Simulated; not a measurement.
# Alpha-In2S3 ferroelectric layer monolayer in a perpendicular field, part 2 of 4

Wanted: the out-of-plane response of the alpha-In2S3 ferroelectric layer monolayer. A positive field points along +c.

Plane-wave DFT, LDA, built-in PAW (the session's first sound run).

So far. Step 2 (Relaxation): The lattice constant a goes from 3.940 to 3.823 Å.

## 3. Atoms held, field 0

A sawtooth potential applies the field, turning back in the middle of the vacuum. With the dipole correction the typed value is the field outside the slab. The induced dipole is small, so the SCF threshold is tight.

The cell differs from the one that the last finished run ended in (c 37.050 → 24.306 Å).

Input file input.yaml:

```yaml
crystal:
  lattice:
    - [3.8226018953, 0.0, 0.0]
    - [-1.9113009476, 3.3104703499, 0.0]
    - [0.0, 0.0, 24.3064167346]
  atoms:
    - { symbol: S, position: [0.0, 0.0, 0.370272595] }
    - { symbol: In, position: [0.3333333333, 0.6666666667, 0.417414885] }
    - { symbol: S, position: [0.3333333333, 0.6666666667, 0.5149011671] }
    - { symbol: In, position: [0.6666666667, 0.3333333333, 0.5801912932] }
    - { symbol: S, position: [0.0, 0.0, 0.629727405] }
kpoints:
  mp_grid: { grid: [12, 12, 1] }
  band_path:
    path: [[0, 0, 0], [0.5, 0, 0], [0.33333333, 0.33333333, 0], [0, 0, 0]]
    npoints: 16
hamiltonian:
  xc: lda
scf:
  occupations: { method: fermi_dirac, width: 0.02585 }
  convergence: { dr2_threshold: 1.0e-10 }
efield:
  axis: 3
  dipole_correction: true
  ramp_position: 0.97
  ramp_width: 0.06
  amplitude: 0
output:
  dos: { projected: true, e_range: [-6, 5] }
  bader: true
  write_potential: true
  write_density: true
  volumetric_format: npy
  elf: true
```

The run is started by

```
$ dft run input.yaml --threads 4 --pin off --max-ram 6144MiB --backend cpu --events-out ev --progress --plain --runs-dir out
```

Numbers of over 12 decimals in the logs are rounded to 6 here.

Log:

```text
[...]
Crystal: 5 atoms, lattice volume = 307.588 Å³
Basis set: ecut = 420 eV, 5985 PW (Γ)
Bands: 27, of which v1, the nominal top of the filled ones, is band 22 counted from 1 (21 counted from 0)
Symmetry: 6 space group operations
[...]
k-points: 19 of 144 (time reversal used)
[...]
SCF iter   1: F=—  HF=-13525.528642 eV  |F-HF|=—  |Δ(HF+E_count)|=         —  Δρ=5.26e-3  dr2=8.39e-2  ethr=1.77e-3  p=-0.108 e·Å  D=-6.35e-2 V/Å  ΔV_dip=1.54 eV  dr2_dipole=3.98e-4  V_vac-E_F(+/−)=6.46/4.91 eV  ⟨swp⟩=10.0  Hψ=3247  notcnv=0
efield: sawtooth ramp at fractional position 0.9700 (set: `efield.ramp_position`, or a place that a band, a saddle search or an elastic batch's reference lends), width 0.0600; the density the first Hamiltonian is built on has a dipole p = -0.108 e·Å; the dipole correction subtracts the counter field D = -6.35e-2 V/Å, which shifts the + side's vacuum level by +1.54 eV against the − side's; the planar-averaged density in the ramp window peaks in size at 4.6e-6 e/Å³
[...]
SCF iter   2: F=—  HF=-13525.506985 eV  |F-HF|=—  |Δ(HF+E_count)|=   2.17e-2  Δρ=1.93e-3  dr2=1.41e-2  ethr=1.91e-4  p=-0.100 e·Å  D=-5.86e-2 V/Å  ΔV_dip=1.42 eV  dr2_dipole=1.47e-3  V_vac-E_F(+/−)=6.42/4.99 eV  ⟨swp⟩=3.6  Hψ=1177  notcnv=0  defer=18
[...]
SCF iter  11: F=-13525.503876 eV  HF=-13525.503876 eV  |F-HF|=1.09e-11  |Δ(HF+E_count)|=  1.16e-10  Δρ=4.03e-8  dr2=6.79e-12  ethr=1.00e-12  p=-0.107 e·Å  D=-6.27e-2 V/Å  ΔV_dip=1.52 eV  dr2_dipole=1.15e-13  V_vac-E_F(+/−)=6.57/5.04 eV  ⟨swp⟩=10.8  Hψ=1474  notcnv=0
SCF 1 converged in 11 iterations: F = -13525.503876 eV  dr2 = 6.79e-12
[...]
NSCF: frozen V_eff on 49 k-points
efield: sawtooth ramp at fractional position 0.9700 (kept from the solve that this one continues, or follows in the run), width 0.0600; the density the first Hamiltonian is built on has a dipole p = -0.107 e·Å; the dipole correction subtracts the counter field D = -6.27e-2 V/Å, which shifts the + side's vacuum level by +1.52 eV against the − side's; the planar-averaged density in the ramp window peaks in size at 2.1e-7 e/Å³
[...]
SCF converged after 11 iterations
Free energy (F): -13525.503876 eV
[...]
Internal energy: -13525.503876 eV  (E = F + TS)
E sigma→0 (E₀):  -13525.503876 eV
Fermi energy:    -1.002157 eV
Dipole field:    D = -0.062691 V/Å  (p = -0.106564 e·Å, saw-weighted, corrected)
Work function:   Φ+ = 6.5664 eV   Φ− = 5.0427 eV
Levels:          The Fermi level and band energies are counted from a zero that moves with the ramp; work functions are not
[...]
--- Band table (eV; the first three rows and the last of 19) ---
  k-point 0: bands = [... 18 lower, -2.0880, -2.0880, -1.6436, -1.6436, -0.4646, 1.1666, 2.4626, 3.5305, ... 1 higher]
  k-point 1: bands = [... 18 lower, -2.3094, -2.2370, -1.9032, -1.6135, -0.1291, 1.4777, 2.7741, 3.2047, ... 1 higher]
  k-point 2: bands = [... 18 lower, -2.6472, -2.5549, -2.1981, -1.6042, 0.4258, 1.8166, 2.5763, 3.4187, ... 1 higher]
  k-point 18: bands = [... 18 lower, -3.9866, -3.8425, -3.1068, -1.8770, 1.1337, 1.4605, 2.8225, 3.5994, ... 1 higher]
--- Bader charges: 5 sites ---
  site symbol  charge [e]  shift [e]
     0      S     -0.7583     0.0019
     1     In      1.1046     0.0027
     2      S     -0.8382     0.0014
     3     In      1.2243     0.0025
     4      S     -0.7323     0.0019
  estimated error of the sums over rays = 5.7e-4 e
```

Run time: 28 s. Hardware: 4 threads of AMD EPYC 7R43, shared host; peak memory 0.69 GiB.

This step gave:

```yaml
gap_on_the_k_mesh: 1.140 eV
dipole_along_the_normal: -0.1066 e·Å
gap_along_the_path: 1.137 eV
smallest_direct_gap_along_the_path: 1.179 eV
step_between_the_vacuum_levels: 1.524 eV
ionisation_energy_upper_face: 7.166 eV
electron_affinity_upper_face: 6.029 eV
ionisation_energy_lower_face: 5.642 eV
gap_the_smaller_of_path_and_mesh: 1.137 eV
```

Running mean over a fixed 2.6 Å (it still follows the layers) of the planar mean; the ramp of the sawtooth is left out. Electron's electrostatic potential energy less the Fermi level against z:

z (Å), electron's electrostatic potential energy less the Fermi level (eV) and a bar from the least value:
```
      3.0       5.04 ##########################
      3.5       5.04 ##########################
      4.0       5.04 ##########################
      4.5       5.04 ##########################
      5.0       5.04 ##########################
      5.5       5.04 ##########################
      6.0       5.02 ##########################
      6.5       4.93 ##########################
      7.0       4.52 #########################
      7.5       3.08 ######################
      8.0       0.84 #################
      8.5      -1.85 ###########
      9.0      -4.51 ####
      9.5      -6.40 
     10.0      -6.18 #
     10.5      -4.56 ####
     11.0      -3.09 ########
     11.5      -2.03 ##########
     12.0      -1.23 ############
     12.5      -1.88 ##########
     13.0      -3.74 ######
     13.5      -5.04 ###
     14.0      -5.50 ##
     14.5      -5.49 ##
     15.0      -4.28 #####
     15.5      -1.78 ###########
     16.0       0.87 #################
     16.5       3.33 #######################
     17.0       5.31 ###########################
     17.5       6.28 #############################
     18.0       6.51 ##############################
     18.5       6.55 ##############################
     19.0       6.56 ##############################
     19.5       6.57 ##############################
     20.0       6.57 ##############################
     20.5       6.57 ##############################
     21.0       6.57 ##############################
```

The density of states has structure finer than the step of the table below, so its rows give means over 0.25 eV, whole bins alone (the curve runs from -6 to 2.52 eV). Peaks (eV: height): -5.920: 10.1, -4.260: 17.0, -3.630: 6.60, -2.990: 8.28, -1.230: 11.8, -0.900: 14.2, 2.160: 6.80.

The density of states by energy, zero at the Fermi level of the run, which the smearing sets inside the gap; means over each step:

energy (eV), density of states (states/eV a cell) and a bar:
```
    -5.75        1.9 #########
    -5.50        1.0 #####
    -5.25        0.7 ###
    -5.00        0.6 ###
    -4.75        0.9 ####
    -4.50        1.1 #####
    -4.25        6.3 ##############################
    -4.00        3.0 ##############
    -3.75        3.6 #################
    -3.50        3.8 ##################
    -3.25        2.7 #############
    -3.00        4.2 ####################
    -2.75        4.3 #####################
    -2.50        4.4 #####################
    -2.25        2.8 #############
    -2.00        2.5 ############
    -1.75        2.5 ############
    -1.50        2.7 #############
    -1.25        4.6 ######################
    -1.00        4.5 ######################
    -0.75        4.1 ####################
    -0.50        0.2 #
    -0.25        0.0 
     0.00        0.0 
     0.25        0.0 
     0.50        0.0 
     0.75        0.2 #
     1.00        0.2 #
     1.25        0.3 #
     1.50        1.5 #######
     1.75        2.4 ###########
     2.00        3.2 ###############
     2.25        4.3 #####################
```

Projected DOS per atom over height of the atomic layer and energy from the Fermi level. Layers: S In S In S from below.

Ten even steps from '_' (0.00 states/eV) to '@' (2.64 states/eV), each cell a mean:
```
::==..::..
::==......
..::______
__________
__________
__________
__________
__________
____**__@@
____==__%%
____--__==
..__--__--
--__==..--
**__==..::
**........
**..--..::
==..::....
==::++::::
..________
__________
______..__
____..--::
```
Columns: height of the atomic layer (Å) from 9 to 15.3 (not evenly spaced); rows upwards: energy from the Fermi level (eV) from -5.96 to 2.5.

The electronic bands at the labelled points (eV, zero at the Fermi level of the run, which the smearing sets inside the gap):

```tsv
point	band 19	band 20	band 21	band 22	band 23	band 24	band 25	band 26
Γ	-1.09	-1.09	-0.64	-0.64	0.54	2.17	3.46	4.53
halfway	-2.08	-1.90	-1.23	-0.64	1.71	2.51	3.22	4.66
M	-2.69	-2.47	-1.20	-0.77	1.36	1.84	2.56	4.55
halfway	-2.88	-2.65	-1.64	-0.91	2.03	2.17	3.31	4.60
K	-2.98	-2.84	-2.10	-0.87	2.14	2.46	3.82	4.60
halfway	-2.80	-1.62	-1.28	-1.02	2.09	2.73	3.63	4.20
Γ	-1.09	-1.09	-0.64	-0.64	0.54	2.17	3.46	4.53
```

ELF in the ca plane at fractional y = 0.667, with atoms of In and S within 0.2 Å of it. It is the smooth field of the valence electrons, not physical close to the nuclei.

Ten even steps from '0' (0.00) to '9' (0.88), each cell a mean:
```
00000000000000012467776421001232112247876531
00000000000000013578877521000001112247887531
00000000000000002467776421112343212247776421
00000000000000000234543222236888521235553210
00000000000000000011222222258999841111111000
00000000000000000000122001269747962000000000
00000000000000000000121000268403862000000000
00000000000000000001122001268758962000000000
00000000000000000012322222258999841122221000
00000000000000001245553222235787421245554310
```
Columns run along c (16.0 Å, from fractional 0.06 to 0.72 of the cell), rows up along a (3.8 Å). Atoms in or near the plane, at fractional coordinates: In at (0.42, 0.33), S at (0.51, 0.33).

Valence density in the ca plane at fractional y = 0.667, with atoms of In and S within 0.2 Å of it. It is the smooth field of the valence electrons, not physical close to the nuclei.

Ten steps, logarithmic in the rise over the least value, from '0' (0 e/Å³) to '9' (11 e/Å³), each cell a mean:
```
00000000000000000012222211000111122333321000
00000000000000000012232210000001123333321000
00000000000000000012222211001111122233221000
00000000000000000001222322112233222222110000
00000000000000000001124564323444321111100000
00000000000000000000136897434545431000000000
00000000000000000000147998544424431000000000
00000000000000000000136886434545421000000000
00000000000000000001123554223444321111100000
00000000000000000001222222111222222222211000
```
Columns run along c (16.0 Å, from fractional 0.06 to 0.72 of the cell), rows up along a (3.8 Å). Atoms in or near the plane, at fractional coordinates: In at (0.42, 0.33), S at (0.51, 0.33).

Electrostatic potential energy in the ca plane at fractional y = 0.667, with atoms of In and S within 0.2 Å of it. With pseudopotentials it is smooth inside the atoms' cores, unlike the true potential.

Values in eV, 6 rows by 16 columns, each cell a mean:
```
  5   5   5   5   4   4   3  -1   0   2   3   2  -5  -3   2   5
  5   5   5   5   4   4   3  -1  -1   1   3   1  -4  -2   2   5
  5   5   5   4   4   4   3  -1 -19 -10  -6 -10   0   2   4   5
  5   5   5   4   4   4   3  -6 -38 -26 -25 -31   0   3   4   5
  5   5   5   4   4   4   3  -4 -35 -23 -21 -28   0   3   4   5
  5   5   5   4   4   4   3   0 -11  -5  -1  -4  -1   1   3   5
```
Columns run along c (16.0 Å, from fractional 0.06 to 0.72 of the cell; values clipped at the 3rd and 97th percentile), rows up along a (3.8 Å). Atoms in or near the plane, at fractional coordinates: In at (0.42, 0.33), S at (0.51, 0.33).

The gap is 1.14 eV, with the valence edge 7.17 eV and the conduction edge 6.03 eV under the upper vacuum level.

## 4. Single point, field 0.1 V/Å

Changes to input.yaml since step 3:

```diff
@@ -26,6 +26,4 @@
   ramp_width: 0.06
-  amplitude: 0
+  amplitude: 0.1
 output:
-  dos: { projected: true, e_range: [-6, 5] }
-  bader: true
   write_potential: true
@@ -33,2 +31 @@
   volumetric_format: npy
-  elf: true
```

Log:

```text
[...]
Crystal: 5 atoms, lattice volume = 307.588 Å³
Basis set: ecut = 420 eV, 5985 PW (Γ)
Bands: 27, of which v1, the nominal top of the filled ones, is band 22 counted from 1 (21 counted from 0)
Symmetry: 6 space group operations
[...]
k-points: 19 of 144 (time reversal used)
[...]
k-point 0: bands = [... 18 lower, -2.0814, -2.0814, -1.6213, -1.6213, -0.4844, 1.1806, 2.4758, 3.3331, ... 1 higher]
  k-point 1: bands = [... 18 lower, -2.2916, -2.2278, -1.8848, -1.5939, -0.1494, 1.4906, 2.7818, 3.1682, ... 1 higher]
  k-point 2: bands = [... 18 lower, -2.6371, -2.5434, -2.1763, -1.5873, 0.4061, 1.8266, 2.5581, 3.4189, ... 1 higher]
  k-point 18: bands = [... 18 lower, -3.9745, -3.8587, -3.0925, -1.8546, 1.1296, 1.4454, 2.8197, 3.5880, ... 1 higher]
[key lines of the parts left out:]
SCF converged after 14 iterations
Free energy (F): -13525.495943 eV
Fermi energy:    -1.003098 eV
Dipole field:    D = -0.030642 V/Å  (p = -0.052087 e·Å, saw-weighted, corrected)
```

The job ended after 14 s (4 threads; peak memory 0.62 GiB).

The dipole is -0.0521 e·Å, 0.0545 e·Å from its value without field, and the gap 1.099 eV.

## 5. Atoms held, field -0.1 V/Å

Changes to input.yaml since step 4:

```diff
@@ -26,3 +26,3 @@
   ramp_width: 0.06
-  amplitude: 0.1
+  amplitude: -0.1
 output:
```

Log:

```text
[...]
Crystal: 5 atoms, lattice volume = 307.588 Å³
Basis set: ecut = 420 eV, 5985 PW (Γ)
Bands: 27, of which v1, the nominal top of the filled ones, is band 22 counted from 1 (21 counted from 0)
Symmetry: 6 space group operations
[...]
k-points: 19 of 144 (time reversal used)
[...]
k-point 0: bands = [... 18 lower, -2.0956, -2.0956, -1.6666, -1.6666, -0.4456, 1.1516, 2.4483, 3.6357, ... 1 higher]
  k-point 1: bands = [... 18 lower, -2.3284, -2.2473, -1.9220, -1.6337, -0.1099, 1.4639, 2.7634, 3.2279, ... 1 higher]
  k-point 2: bands = [... 18 lower, -2.6576, -2.5675, -2.2206, -1.6218, 0.4444, 1.8053, 2.5928, 3.4110, ... 1 higher]
  k-point 18: bands = [... 18 lower, -3.9995, -3.8259, -3.1219, -1.9001, 1.1366, 1.4748, 2.8248, 3.6097, ... 1 higher]
[key lines of the parts left out:]
SCF converged after 12 iterations
Free energy (F): -13525.517254 eV
Fermi energy:    -1.001955 eV
Dipole field:    D = -0.094715 V/Å  (p = -0.161000 e·Å, saw-weighted, corrected)
```

Elapsed: 14 s, on 4 threads; peak memory 0.62 GiB.

The dipole is -0.161 e·Å, -0.0544 e·Å from its value without field, and the gap 1.175 eV.

## 6. Atoms held, field 0.2 V/Å

Changes to input.yaml since step 5:

```diff
@@ -26,3 +26,3 @@
   ramp_width: 0.06
-  amplitude: -0.1
+  amplitude: 0.2
 output:
```

Log:

```text
[...]
Crystal: 5 atoms, lattice volume = 307.588 Å³
Basis set: ecut = 420 eV, 5985 PW (Γ)
Bands: 27, of which v1, the nominal top of the filled ones, is band 22 counted from 1 (21 counted from 0)
Symmetry: 6 space group operations
[...]
k-points: 19 of 144 (time reversal used)
[...]
k-point 0: bands = [... 18 lower, -2.0759, -2.0759, -1.5997, -1.5997, -0.5051, 1.1937, 2.4871, 3.0447, ... 1 higher]
  k-point 1: bands = [... 18 lower, -2.2751, -2.2197, -1.8669, -1.5750, -0.1706, 1.5025, 2.7819, 3.0692, ... 1 higher]
  k-point 2: bands = [... 18 lower, -2.6274, -2.5330, -2.1554, -1.5710, 0.3854, 1.8352, 2.5377, 3.3537, ... 1 higher]
  k-point 18: bands = [... 18 lower, -3.9631, -3.8747, -3.0789, -1.8330, 1.1243, 1.4295, 2.8164, 3.5755, ... 1 higher]
[key lines of the parts left out:]
SCF converged after 14 iterations
Free energy (F): -13525.493460 eV
Fermi energy:    -1.004775 eV
Dipole field:    D = 0.001439 V/Å  (p = 0.002446 e·Å, saw-weighted, corrected)
```

The job ended after 16 s (4 threads; peak memory 0.62 GiB; 59 s of CPU time).

The dipole is 0.00245 e·Å, 0.109 e·Å from its value without field, and the gap 1.061 eV.

## 7. Single point, field -0.2 V/Å

Changes to input.yaml since step 6:

```diff
@@ -26,3 +26,3 @@
   ramp_width: 0.06
-  amplitude: 0.2
+  amplitude: -0.2
 output:
```

Log:

```text
[...]
Crystal: 5 atoms, lattice volume = 307.588 Å³
Basis set: ecut = 420 eV, 5985 PW (Γ)
Bands: 27, of which v1, the nominal top of the filled ones, is band 22 counted from 1 (21 counted from 0)
Symmetry: 6 space group operations
[...]
k-points: 19 of 144 (time reversal used)
[...]
k-point 0: bands = [... 18 lower, -2.1044, -2.1044, -1.6902, -1.6902, -0.4277, 1.1357, 2.4329, 3.6884, ... 1 higher]
  k-point 1: bands = [... 18 lower, -2.3486, -2.2588, -1.9414, -1.6545, -0.0916, 1.4490, 2.7507, 3.2464, ... 1 higher]
  k-point 2: bands = [... 18 lower, -2.6682, -2.5810, -2.2439, -1.6401, 0.4621, 1.7928, 2.6081, 3.4001, ... 1 higher]
  k-point 18: bands = [... 18 lower, -4.0132, -3.8091, -3.1377, -1.9240, 1.1383, 1.4884, 2.8266, 3.6189, ... 1 higher]
[key lines of the parts left out:]
SCF converged after 12 iterations
Free energy (F): -13525.536075 eV
Fermi energy:    -1.002476 eV
Dipole field:    D = -0.126716 V/Å  (p = -0.215396 e·Å, saw-weighted, corrected)
```

Run time: 14 s. Hardware: 4 threads; peak memory 0.62 GiB; 52 s of CPU time.

The dipole is -0.215 e·Å, -0.109 e·Å from its value without field, and the gap 1.211 eV.

## 8. Atoms held, field 0.35 V/Å

Changes to input.yaml since step 7:

```diff
@@ -26,4 +26,6 @@
   ramp_width: 0.06
-  amplitude: -0.2
+  amplitude: 0.35
 output:
+  dos: { projected: true, e_range: [-6, 5] }
+  bader: true
   write_potential: true
@@ -31 +33,2 @@
   volumetric_format: npy
+  elf: true
```

Log:

```text
[...]
Crystal: 5 atoms, lattice volume = 307.588 Å³
Basis set: ecut = 420 eV, 5985 PW (Γ)
Bands: 27, of which v1, the nominal top of the filled ones, is band 22 counted from 1 (21 counted from 0)
Symmetry: 6 space group operations
[...]
k-points: 19 of 144 (time reversal used)
[...]
k-point 18: bands = [... 18 lower, -3.9475, -3.8980, -3.0599, -1.8022, 1.1141, 1.4043, 2.8105, 3.5546, ... 1 higher]
--- Bader charges: 5 sites ---
  site symbol  charge [e]  shift [e]
     0      S     -0.7776     0.0019
     1     In      1.1019     0.0027
     2      S     -0.8343     0.0014
     3     In      1.2212     0.0025
     4      S     -0.7114     0.0019
  estimated error of the sums over rays = 5.5e-4 e
[key lines of the parts left out:]
SCF converged after 14 iterations
Free energy (F): -13525.499969 eV
Fermi energy:    -1.008716 eV
Dipole field:    D = 0.049631 V/Å  (p = 0.084365 e·Å, saw-weighted, corrected)
```

Wall time 32 s (4 threads); peak memory 0.68 GiB.

The dipole is 0.0844 e·Å, 0.191 e·Å from its value without field, and the gap 1.004 eV.

## 9. Response, atoms held

This step: plane-wave DFT, LDA, built-in PAW; response to a field along the normal, atoms held.

The dipoles give the slope, and the difference of two potentials shows where the field is screened.

This step gave:

```yaml
equivalent_conductor_thickness_p_eps_0ae: 7.787 Å
distance_between_the_outer_atoms: 6.306 Å
```

The dipole of the cell by applied field:

```tsv
applied field (V/Å)	dipole of the cell (e·Å)
-0.200	-0.215
-0.100	-0.161
0.000	-0.107
0.100	-0.0521
0.200	0.00245
0.350	0.0844
```

Local field over the applied field, running mean. From the potentials at -0.1 and 0.1 V/Å; running mean over 2.5 Å. Local field over applied field against z:

```tsv
z (Å)	local field over applied field
5	0.997
6	0.974
7	0.833
8	0.510
9	0.197
10	0.115
11	0.116
12	0.0781
13	0.0719
14	0.0780
15	0.142
16	0.404
17	0.749
18	0.953
19	0.995
20	1.000
```

Electrons, planar mean, per unit field. The induced electron density by z:

```tsv
z (Å)	induced electron density (e/Å³ per V/Å)
4.5	2.8e-6
5.0	9.8e-6
5.5	3.4e-5
6.0	1.1e-4
6.5	3.4e-4
7.0	9.5e-4
7.5	0.00219
8.0	0.00345
8.5	0.00237
9.0	8.4e-4
9.5	3.7e-4
10.0	-0.00100
10.5	-9.8e-4
11.0	8.0e-4
11.5	8.3e-4
12.0	7.4e-5
12.5	8.2e-4
13.0	-0.00123
13.5	-6.6e-4
14.0	9.0e-4
14.5	4.7e-4
15.0	-7.4e-4
15.5	-0.00114
16.0	-0.00318
16.5	-0.00309
17.0	-0.00162
17.5	-6.4e-4
18.0	-2.2e-4
18.5	-6.6e-5
19.0	-1.9e-5
19.5	-5.4e-6
20.0	-1.5e-6
```

The smaller of the gaps on the path and on the k-mesh, counted as 0 under 0.03 eV. Gap against applied field:

```tsv
applied field (V/Å)	gap (eV)
-0.200	1.21
-0.100	1.17
0.000	1.14
0.100	1.10
0.200	1.06
0.350	1.00
```

By hand: between -0.1 and 0.1 V/Å the dipole changes by 0.1089 e·Å, a slope of 0.5446 e·Å²/V. A perfect conductor of thickness t has p = ε₀AEt, so t = 180.95 × 0.5446 / 12.655 = 7.79 Å (e/ε₀ = 180.95 V·Å, A in Å²).

The induced dipole is that of a conductor 7.79 Å thick.

(Part 2 of 4 ends here.)

[Logs are printed without paths, hosts, clocks, repeated set-up lines and the standing remarks that a program may print on its own settings, such as how far it seeks lower states.]

[Hosts, paths, dates, database ids (printed as entryN), source tags and the programs' standing remarks are cut or masked in the printed files.]

[Maps of the electrostatic potential energy from the program leave out the sawtooth potential of an applied field or a dipole correction, so their vacuum need not be flat; planar profiles and work functions include it.]

[The density of states shown here was stored with 400 of the rows of the run's finer table, so its peaks can read low, often by over a quarter, or be missed, and its means over a window can be off by a tenth or more.]
